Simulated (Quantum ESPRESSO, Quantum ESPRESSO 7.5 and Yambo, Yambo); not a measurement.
## SnS2 (1T monolayer): G0W0 with and without spin-orbit coupling

Is the spin-orbit change of the gap of SnS2 (1T monolayer) the same in DFT and in GW?

Method: PBE and many-body steps on it, plane waves, in Quantum ESPRESSO 7.5 and Yambo 5.3.0.

**1. The starting structure**

The cell holds 3 atoms: 1 Sn and 2 S. Its edges and angles: a = 3.705 Å, b = 3.705 Å, c = 15.000 Å, α = 90.0°, β = 90.0°, γ = 120.0°. Vacuum lies along c.

The structure was relaxed with PBE. The runs that relaxed it are not among those shown.

**2. Empty states on the mesh, 6×6×1 mesh, 158 bands**

This step: Quantum ESPRESSO 7.5; DFT, PBE, plane waves, norm-conserving pseudopotentials.

The sums over transitions need many empty states on a uniform mesh; this step solves for them.

pw.in reads:

```
&control
  calculation = 'nscf'
  prefix = 'x'
  outdir = 'o'
  pseudo_dir = 'pseudo'
/
&system
  ibrav = 0
  nat = 3
  ntyp = 2
  ecutwfc = 84.0
  nbnd = 158
  force_symmorphic = .true.
/
&electrons
  conv_thr = 1e-9
  electron_maxstep = 80
  diago_full_acc = .true.
  diago_thr_init = 5e-6
/
ATOMIC_SPECIES
  Sn 118.71 Sn.upf
  S 32.06 S.upf
CELL_PARAMETERS angstrom
  3.7049653027 -0.0000000002 0.0000000000
  -1.8524826512 3.2085940724 0.0000000000
  0.0000000000 0.0000000000 15.0000000000
ATOMIC_POSITIONS crystal
  Sn 0.0000000000 0.0000000000 0.5000000000
  S 0.3333333333 0.6666666667 0.5986856542
  S 0.6666666667 0.3333333333 0.4013143458
K_POINTS automatic
  6 6 1 0 0 0
```

On the command line:

```sh
$ OMP_NUM_THREADS=1 mpirun -n 8 pw.x -nk 4 -in pw.in > pw.out
```

The program printed:

```text
Program PWSCF v.7.5 starts

     This program is part of the open-source Quantum ESPRESSO suite
     for quantum simulation of materials; please cite
         "P. Giannozzi et al., J. Phys.:Condens. Matter 21 395502 (2009);
         "P. Giannozzi et al., J. Phys.:Condens. Matter 29 465901 (2017);
         "P. Giannozzi et al., J. Chem. Phys. 152 154105 (2020);
     in publications or presentations arising from this work. More details at

     Atomic positions and unit cell read from directory:
     o/x.save/

     Message from routine setup:
[...]
26.9084  27.2308  27.4693  27.5181  27.7539  28.0785  28.4088  28.5305
     [... 8 further rows ...]
    45.7700  46.0958  46.3007  46.3320  46.8278  47.0048  47.1609  47.2071
    47.8086  48.0372  48.3597  48.6857  49.0095  49.4415

          k =-0.0000-0.5774 0.0000 ( 15632 PWs)   bands (ev):

     [... further k-points ...]

     highest occupied, lowest unoccupied level (ev):    -1.4729    0.0902

     XML data file, pseudopotentials, collected wavefunctions

=------------------------------------------------------------------------------=
   JOB DONE.
=------------------------------------------------------------------------------=
```

It took 52 s on 8 MPI ranks of Arm Neoverse N1, shared host; peak memory 1.3 GiB.

Numbers from this step:

| Quantity | Value |
| --- | --- |
| gap | 1.563 eV |
| k of the valence top | 0, 0.1667, 0 |
| k of the conduction bottom | 0, -0.5, 0 |
| least direct gap | 1.797 eV |
| k points computed | 7 |
| lowest point of the top converged band, above the valence top | 49.13 eV |

On this mesh the gap is 1.563 eV.

The density comes from a self-consistent run that is not shown.

**3. Conversion and set-up**

This step: Yambo 5.3.0; conversion and set-up on PBE, plane waves, norm-conserving pseudopotentials.

The states are converted to the many-body program's format and the q mesh is built.

On the command line:

```sh
$ (cd o/x.save; p2y > p2y.log; mv SAVE ../..); yambo > setup.log
```

The program printed:

```text
 Yambo, version 5.3.0

 [02] CORE Variables Setup
 =========================

  [02.01] Unit cells
  ==================

  Cell kind             :  HCP
  Atoms in the cell     :  Sn  S
  number of Sn atoms    :  1
  number of S  atoms    :  2

  List of atomic masses
  Mass of Sn    :  118.7100
  Mass of S     :  32.06000

  List of atomic coordinates    : [cc]
  Sn1       :   0.00000   0.00000  14.17295  order 1
  S1       : -0.16110E-09   4.0422       16.970      order 2
  S2       :   3.50068   2.02112  11.37561  order 3

[...]
BZ  Q-points                                      :   36

 K/Q-points units:
 rlu = crystal or reduced units; cc = cartesian coordinates; iku = interal k-units

 Q [1]          [rlu]:  0.000000  0.000000  0.000000
 Q [2]          [rlu]: -0.25544E-17  0.16667       0.0000
 Q [3]          [rlu]: -0.51087E-17  0.33333       0.0000
 Q [4]          [rlu]:  0.76631E-17 -0.50000       0.0000
 Q [5]          [rlu]:  0.166667  0.166667  0.000000
 Q [6]          [rlu]:  0.166667  0.333333  0.000000
 Q [7]          [rlu]:  0.333333  0.333333  0.000000

  [03.01] X indexes
  =================

   [03.01.01] Sigma indexes
   ========================

 [06] Game Over & Game summary
```

**4. Scalar-relativistic**

G0W0 replaces the xc potential by the self-energy, built once from these orbitals. Only a window of levels is corrected, while the sums run over the empty bands that the input names.

This step: G0W0 on PBE, plane waves, norm-conserving pseudopotentials.

gw1.in reads:

```
HF_and_locXC
gw0
dyson
ppa
em1d
rim_cut
rim_w
RandQpts= 3000000
RandGvec= 100 RL
CUTGeo= "slab z"
RandGvecW= 9 RL
EXXRLvcs= 84 Ry
VXCRLvcs= 336 Ry
Chimod= "HARTREE"
% BndsRnXp
 1 | 158 |
%
NGsBlkXp= 10.5 Ry
% LongDrXp
 1 | 1 | 0 |
%
% GbndRnge
 1 | 158 |
%
DysSolver= "n"
ExtendOut
PPAPntXp= 27.21138 eV
% QPkrange
 2 | 2 | 16 | 19 |
 4 | 4 | 16 | 19 |
 1 | 1 | 16 | 19 |
%
```

On the command line:

```sh
$ OMP_NUM_THREADS=1 mpirun -n 8 yambo -F gw1.in -J gw1 -C gw1 > gw1.log
```

The program printed:

```text
 Yambo, version 5.3.0

 [02] CORE Variables Setup
 =========================

  [... cell, symmetries and grids as in the set-up ...]

  [02.05] Energies & Occupations
  ==============================

  [X] === General ===
  [X] Electronic Temperature                        :  0.000000  0.000000 [eV K]
  [X] Bosonic    Temperature                        :  0.000000  0.000000 [eV K]
  [X] Finite Temperature mode                       : no
  [X] El. density                                   :  0.19067E+24 [cm-3]
  [X] Fermi Level                                   : -1.472907 [eV]

  [X] === Gaps and Widths ===
  [X] Conduction Band Min                           :  1.563148 [eV]
  [X] Valence Band Max                              :  0.000000 [eV]
  [X] Filled Bands                                  :  17
  [X] Empty Bands                                   :   18  158
  [X] Direct Gap                                    :  1.797267 [eV]
  [X] Direct Gap localized at k                     :   4
  [X] Indirect Gap                                  :  1.563148 [eV]
  [X] Indirect Gap between kpts                     :   2   4
  [X] Last valence band width                       :  0.560806 [eV]
  [X] 1st conduction band width                     :  1.274001 [eV]

 [03] Transferred momenta grid and indexing
 ==========================================

 IBZ Q-points                                      :   7
 BZ  Q-points                                      :   36

 K/Q-points units:
 rlu = crystal or reduced units; cc = cartesian coordinates; iku = interal k-units

 Q [1]          [rlu]:  0.000000  0.000000  0.000000
 Q [2]          [rlu]: -0.25544E-17  0.16667       0.0000
 Q [3]          [rlu]: -0.51087E-17  0.33333       0.0000
 Q [4]          [rlu]:  0.76631E-17 -0.50000       0.0000
 Q [5]          [rlu]:  0.166667  0.166667  0.000000
 Q [6]          [rlu]:  0.166667  0.333333  0.000000
 Q [7]          [rlu]:  0.333333  0.333333  0.000000

 [04] Coloumb potential Random Integration (RIM)
 ===============================================

 Performing RIM of v_slab

  [04.01] RIM initialization
  ==========================

  * Diagonal components only detected *

  8 x (sBL volume)        :  0.045808 [a.u.]
  sBZ random points       :  3000000
  Points outside the sBZ  :  24000829
  RL volume               :  0.206136 [a.u.]
  Integrated volume       :  0.206128 [a.u.]

  [04.02] RIM integrals
  =====================

  Gamma point sphere radius             :  0.040553 [a.u.]
  Points outside the sphere             :  2398884
  [Int_sBZ(q=0) 1/q^2]*(Vol_sBZ)^(-1/3) =:  7.515217
                                 should be <:  7.795600

  Summary of Coulomb integrals for non-metallic bands |Q|[au] RIM/Bare

  Q [1] 0.100000E-4 0.964033 * Q [2] 0.172709 1.009679
  Q [5] 0.299141 1.028084 * Q [3] 0.345418 1.025441
  Q [6] 0.456945 1.018153 * Q [4] 0.518127 1.014935
  Q [7] 0.598282 1.011400
  Non-periodic chartesian directions : none
  Optical renormalization            :  28.34589 [au]
  Polarizability dimension           : length

 [05] Coloumb potential CutOffslab
 =================================

 Cut directionsZ
 Slab Cutoff:Z
 Symmetry test passed : yes

 [06] Dipoles
 ============

  [06.01] Setup: observables and procedures
  =========================================

  [WARNING] [x,Vnl] slows the Dipoles computation. To neglect it rename the ns.kb_pp file

 [07] Dynamic Dielectric Matrix (PPA)
 ====================================

 [SLK-Inversion]  Pools        :  2
 [SLK-Inversion]  BLACS grid   :  2  2

 [WR./gw1//ndb.pp]---------------------------------------------------------------
  Brillouin Zone Q/K grids (IBZ/BZ)                :    7   36    7   36
  RL vectors                                       :  18639 [WF]
  Coulomb cutoff potential                         : slab z
  Electronic Temperature                           :  0.000000 [K]
  Bosonic    Temperature                           :  0.000000 [K]
[...]
Field direction                                  :  0.707107E-5  0.707107E-5   0.00000
  BZ energy Double Grid                            : no
  BZ energy DbGd points                            : 0
  BZ Q point size factor                           : -1.000000
  X Optical Averaged directions                    : none

 [08] Local Exchange-Correlation + Non-Local Fock
 ================================================

 [VXC] Plane waves :  125187
 [EXS] Plane waves :  15665

 QP @ state[ 1 ] K range:  1  2
 QP @ state[ 1 ] b range:  16  19
 QP @ state[ 2 ] K range:   4   4
 QP @ state[ 2 ] b range:  16  19

 [xc] Functional : Perdew, Burke & Ernzerhof(X)+Perdew, Burke & Ernzerhof(C)
 [xc] LIBXC used to calculate xc functional
  PP Number of Atomic Species                      :  2
  NLCC RL compoments                               :  125187
  PP Number of Atomic Species                      :  2
  NLCC RL compoments                               :  125187

 [xc] E_xc :  -22.34428 [Ha]
      E_xc :  -44.68855 [Ry]

  Local XC kind (lXC) : Perdew, Burke & Ernzerhof(X)+Perdew, Burke & Ernzerhof(C)
  Non-Local XC kind (nlXC) : Hartree-Fock

  Corrections @ K [1] :  [eV]
 <16|nlXC|16> = -16.03658  0.12231E-17 <16|lXC|16> = -13.56241 -0.16521E-15
 <17|nlXC|17> = -16.03659  0.43495E-17 <17|lXC|17> = -13.56241 -0.47204E-16
 <18|nlXC|18> = -9.232382 -0.76126E-18 <18|lXC|18> = -12.72253  0.73757E-18
 <19|nlXC|19> = -6.687042  0.36361E-17 <19|lXC|19> = -10.93135  0.47204E-16

  Corrections @ K [2] :  [eV]
 <16|nlXC|16> = -15.66433  0.13876E-16 <16|lXC|16> = -12.40260  0.94408E-16
 <17|nlXC|17> = -15.99623  0.54443E-17 <17|lXC|17> = -13.50484  0.10621E-15
[...]
Corrections @ K [4] :  [eV]
[...]
<17|nlXC|17> = -15.98394  0.59175E-17 <17|lXC|17> = -13.33580  0.47204E-16
 <18|nlXC|18> = -9.005317  0.43177E-17 <18|lXC|18> = -12.41369  0.14161E-15
 <19|nlXC|19> = -6.372511  0.37439E-18 <19|lXC|19> = -10.74006  0.47204E-16

 [09] Dyson equation: Newton solver
 ==================================

  [09.01] RIM-W interpolation
  ===========================

  [WARNING] RIM-W works only for 2D semiconductors with slab cutoff
  Found compatible q grid: 2D
  q_min[ 1 ]:  0.16667      0.18334E-11   0.0000     [rlu]
   0.166667  0.083333  0.000000 [iku]
  q_min[ 2 ]:  0.25544E-17  0.16667       0.0000     [rlu]
   0.10389E-10  0.16667       0.0000     [iku]
  G-vectors :   9
  G-vectors loaded:   63
  Number of interpolated frequencies:  2

  Evaluating coefficients q = 0
  Evaluating coefficients q = 0

  [09.02] RIM-W integrals
  =======================

  8 x (sBL volume)        :  0.045808 [a.u.]
  sBZ random points       :  3000000
  Points outside the sBZ  :  24000829
  RL volume               :  0.206136 [a.u.]
  Integrated volume       :  0.206128 [a.u.]

  [09.03] RIM integrals
  =====================

  Comparison between head Wc = W - v averages: < Wc > [au] RIM-W/RIM

   < -Wc [Q = 1] > 0.287522E-1 0.270368E-4 * < -Wc [Q = 2] > 0.005043 0.004867
   < -Wc [Q = 3] > 0.960008E-3 0.942407E-3 * < -Wc [Q = 4] > 0.332397E-3 0.328758E-3
   < -Wc [Q = 5] > 0.001389 0.001360 * < -Wc [Q = 6] > 0.471068E-3 0.466335E-3
   < -Wc [Q = 7] > 0.229796E-3 0.228613E-3

  Comparison between head Wc = W - v averages: < Wc > [au] RIM-W/RIM

   < -Wc [G = 1,G`=0] > 0.287522E-1 0.270368E-4 * < -Wc [G = 2,G`=0] >-0.001885 0.000000
   < -Wc [G = 3,G`=0] >-0.001885 0.000000 * < -Wc [G = 4,G`=0] > 0.740863E-5  0.00000
   < -Wc [G = 5,G`=0] > 0.742568E-5  0.00000 * < -Wc [G = 6,G`=0] > 0.136055E-3  0.00000
   < -Wc [G = 7,G`=0] > 0.136037E-3  0.00000 * < -Wc [G = 8,G`=0] >-0.290104E-4  0.00000
   < -Wc [G = 9,G`=0] >-0.290091E-4  0.00000

 [10] G0W0 (W PPA)
 =================

 [  GW  ] Bands range     :    1  158
 [GW/PPA] G damping       :  0.100000 [eV]

 QP @ state[ 1 ] K range:  1  2
 QP @ state[ 1 ] b range:  16  19
 QP @ state[ 2 ] K range:   4   4
 QP @ state[ 2 ] b range:  16  19

  Sc/G bands                                       :    1  158
  Sc/G damping                                     :  0.100000 ev
  Sc bands terminator                              : no
  Sx RL components                                 :  15665

  QP @ state[ 1 ] K range                          :  1  2
  QP @ state[ 1 ] b range                          :  16  19
  QP @ state[ 2 ] K range                          :   4   4
  QP @ state[ 2 ] b range                          :  16  19
  GF energies kind                                 : Perdew, Burke & Ernzerhof(X)+Perdew, Burke & Ernzerhof(C)
  GF WF`s kind                                     : Perdew, Burke & Ernzerhof(X)+Perdew, Burke & Ernzerhof(C)
  Xs energies kind                                 : Perdew, Burke & Ernzerhof(X)+Perdew, Burke & Ernzerhof(C)
  Xs WF`s kind                                     : Perdew, Burke & Ernzerhof(X)+Perdew, Burke & Ernzerhof(C)

 [14] Game Over & Game summary
```

Numbers from this step:

```
G0W0 gap on the points computed              : 3.091 eV
starting gap on the mesh                     : 1.563 eV
k of the valence top                         : 0, 0.1667, 0
k of the conduction bottom                   : 0, -0.5, 0
least direct G0W0 gap on the computed points : 3.368 eV
Z at the valence top                         : 0.7543
Z at the conduction bottom                   : 0.7816
```

The gap on the mesh goes from 1.56 eV to 3.09 eV, a correction of +1.53 eV.

**5. Empty states on the mesh, 6×6×1 mesh, 316 bands**

This step: Quantum ESPRESSO 7.5; DFT, PBE with spin-orbit coupling, plane waves, norm-conserving pseudopotentials.

pw.in: that of step 2 with these lines changed.

```diff
@@ -11,4 +11,6 @@
   ecutwfc = 84.0
-  nbnd = 158
+  nbnd = 316
   force_symmorphic = .true.
+  noncolin = .true.
+  lspinorb = .true.
 /
```

On the command line:

```sh
$ OMP_NUM_THREADS=1 mpirun -n 8 pw.x -nk 4 -in pw.in > pw.out
```

The program printed:

```text
[banner, memory and clock lines left out]
Program PWSCF v.7.5 starts

     Atomic positions and unit cell read from directory:
     o/x.save/

     Message from routine setup:
     using ibrav=0 with symmetry is DISCOURAGED, use correct ibrav instead

     bravais-lattice index     =            0
     lattice parameter (alat)  =       7.0014  a.u.
     unit-cell volume          =    1203.3356 (a.u.)^3
     number of atoms/cell      =            3
     number of atomic types    =            2
     number of electrons       =        34.00
[...]
49.7377  49.7377  49.8356  49.8356

          k = 0.0000 0.3849 0.0000 ( 15634 PWs)   bands (ev):

  -130.1246-130.1246 -91.1767 -91.1767 -83.6131 -83.6131 -83.6109 -83.6109
[...]
13.4455  13.4455  15.1599  15.1599  15.4744  15.4744  15.8617  15.8617
     [... 28 further rows ...]
    47.8088  47.8088  48.0373  48.0373  48.3597  48.3597  48.6868  48.6868
    49.0101  49.0101  49.4406  49.4406

          k =-0.0000-0.5774 0.0000 ( 15632 PWs)   bands (ev):

     [... further k-points ...]

     highest occupied, lowest unoccupied level (ev):    -1.4691    0.0985

     XML data file, pseudopotentials, collected wavefunctions
```

Elapsed: 5.1 min, on 8 MPI ranks; peak memory 3.8 GiB; 41 min of CPU time.

This step gave:

```yaml
gap: 1.568 eV
k_of_the_valence_top: 0, 0.1667, 0
k_of_the_conduction_bottom: 0, -0.5, 0
least_direct_gap: 1.800 eV
k_points_computed: 7
lowest_point_of_the_top_converged_band_above_the_valence_top: 49.13 eV
```

On this mesh the gap is 1.568 eV.

The density comes from a self-consistent run that is not shown, made with spin-orbit coupling and fully relativistic files.

(Continued in part 2 of 2.)

[Paths, hosts, dates, memory and timing lines, banners, echoed tables and standing remarks are left out of the program output.]

[Logs are printed without paths, hosts, clocks, repeated set-up lines and the standing remarks that a program may print on its own settings, such as how far it seeks lower states.]

[Runs of the session that timed out or met a known fault of the program may be left out.]

[Hosts, paths, dates, database ids (printed as entryN), source tags and the programs' standing remarks are cut or masked in the printed files.]
